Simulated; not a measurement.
## HfTe2 monolayer (1T): optical mode 6 A2u to Bu against strain, fitted and tested on a withheld row

System: HfTe2 monolayer (1T), 1 Hf and 2 Te in the cell. From the study “HfTe2 monolayer (1T) under uniaxial strain along the armchair direction, normal to a, with the width clamped”.

Method: DFT PBEsol, scalar-relativistic, plane waves, PAW; PAW set soft_1. Settings shared by all rows: cutoff 420 eV. The width is clamped, so the contraction across the strain that a free sheet shows is left out. These are harmonic frequencies at zero temperature: anharmonic shifts, linewidths and thermal expansion are left out. Spin-orbit coupling is left out, which can matter for the heavy elements here. The starting cell was built on a prototype and not taken from a measurement. The PAW files were made for PBE; the program adapts parts of them to the functional of the run, but their partial waves stay those of PBE, an approximation that was not tested in this session. Only the zone centre was solved, so an instability at another wavevector cannot show here.

Optical modes are counted from below at rest and tracked from member to member by their patterns, and modes that stay within 0.3 cm⁻¹ of each other stand once; the cell is clamped and the atoms are relaxed; all runs use 12×12×1 k points and Methfessel-Paxton smearing of 0.2 eV.

Results; the value marked ? is withheld:

```tsv
strain (%)	optical mode 6 A2u to Bu (cm⁻¹)
-3	186.57
-2	185.33
-1	183.68
0	182.10
1	?
2	179.52
3	178.23
4	176.80
5	175.24
```

What optical mode 6 A2u to Bu should the row at strain = 1 % hold? Fit a suitable law to the other rows.

**Law.** A mode that keeps its pattern shifts smoothly with strain, linearly at first; a cubic holds the slope and its change. In symbols, ω = c0 + c1 x + c2 x² + c3 x³, x in %, with optical mode 6 A2u to Bu in cm⁻¹.

**Fit.** Least squares on 8 rows gives c0 = 182.262, c1 = -1.3812, c2 = 0.017513 and c3 = -0.0040741.

```tsv
strain (%)	computed	fit	computed − fit
-3	186.57	186.673	-0.103
-2	185.33	185.127	0.203
-1	183.68	183.665	0.015
0	182.10	182.262	-0.162
2	179.52	179.537	-0.017
3	178.23	178.166	0.064
4	176.80	176.757	0.043
5	175.24	175.285	-0.045
```

At zero strain the mode shifts by -1.38 cm⁻¹, or -0.758 %, for each percent of strain.

**Prediction.** At strain = 1 % the law predicts 180.894 cm⁻¹. The computed value is 180.76 cm⁻¹, 0.134 below the prediction (0.1 % of it). The row lies between fitted rows, so this is an interpolation. The miss is 1.3 times the rms residual of the fit, 0.104.

Wall times in the study that this comes from, which may hold more runs than are used here (PBEsol, HfTe2, 3 atoms, cutoff 420 eV), all on 4 threads of Arm Neoverse V1, shared host:

| run | k-mesh | runs | wall time |
| --- | --- | --- | --- |
| cell relaxation | 6×6×1 | 1 | 14 s |
| cell relaxation | 12×12×1 | 2 | 30 to 33 s each |
| DFPT phonons | 12×12×1 | 9 | 2.3 to 3.7 min each |
| relaxation of atoms | 12×12×1 | 8 | 42 to 51 s each |

[Logs are printed without paths, hosts, clocks, repeated set-up lines and the standing remarks that a program may print on its own settings, such as how far it seeks lower states.]

[Hosts, paths, dates, database ids (printed as entryN), source tags and the programs' standing remarks are cut or masked in the printed files.]
